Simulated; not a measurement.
## Ti2NF2 MXene monolayer: dipole of the cell against applied field, fitted and tested on a withheld row

System: Ti2NF2 MXene monolayer, 2 F, 2 Ti and 1 N in the cell. Cell as run: a = 3.026, b = 3.026, c = 22.668 Å, angles 90.0, 90.0, 120.0°, 5 atoms. From the study “Ti2NF2 MXene monolayer in a perpendicular field”.

Method: plane-wave DFT, PBE-D3(BJ), built-in PAW; response to a field along the normal, atoms held. The program's warnings: xc potential rough in thin density. There is no gap over 0.03 eV, with or without the field. The first relaxation ran with spin and lost its moment, and the later runs have none; other magnetic states were not tried.

The table, with one value held back:

```csv
applied field (V/Å),dipole of the cell (e·Å)
-0.25,-0.0540
-0.03,-0.0065
0,0.0000
0.03,0.0065
0.15,?
0.25,0.0540
```

**Question.** Choose a law, fit it, and give the withheld dipole of the cell (applied field = 0.15 V/Å).

**Law.** In a weak field the induced dipole is proportional to the field, so the points should lie on a straight line whose intercept is the permanent dipole. In symbols, p = c0 + c1 F, with dipole of the cell in e·Å.

**Fit.** Least squares on 5 rows: the means are 0 for F and 0 for the value; the sums about the means are Sxx = 0.1268 and Sxy = 0.02739. So c1 = Sxy/Sxx = 0.216009 and c0 = 0 − c1 × 0 = 0.

```csv
applied field (V/Å),computed,fit,computed − fit
-0.25,-0.0540,-0.05400,0.00000
-0.03,-0.0065,-0.00648,-0.00002
0,0.0000,0.00000,0.00000
0.03,0.0065,0.00648,0.00002
0.25,0.0540,0.05400,0.00000
```

The slope, 0.216 e Å²/V, is the response of the cell; times 14.40 eV Å it is a polarisability volume α of 3.11 Å³. Over the cell's area of 7.93 Å², 4πα/A = 4.93 Å, which in a slab model is d (1 − 1/ε).

**Prediction.** At applied field = 0.15 V/Å the law predicts 0.03240 e·Å. The computed value is 0.0324 e·Å, within one unit of its last digit of the prediction. The row lies between fitted rows, so this is an interpolation. The miss is of the size of the rounding of the printed values.

Wall times in the study that this comes from, which may hold more runs than are used here (PBE-D3(BJ), Ti2NF2, 5 atoms, k-mesh 18×18×1, cutoff 420 eV), all on 4 threads of Intel Xeon 6975P-C (Granite Rapids), shared host:

| run | runs | wall time |
| --- | --- | --- |
| SCF, bands and DOS | 2 | 9.6 to 9.9 s each |
| SCF and bands | 4 | 4.4 to 4.7 s each |

[Logs are printed without paths, hosts, clocks, repeated set-up lines and the standing remarks that a program may print on its own settings, such as how far it seeks lower states.]

[Hosts, paths, dates, database ids (printed as entryN), source tags and the programs' standing remarks are cut or masked in the printed files.]

[Maps of the electrostatic potential energy from the program leave out the sawtooth potential of an applied field or a dipole correction, so their vacuum need not be flat; planar profiles and work functions include it.]
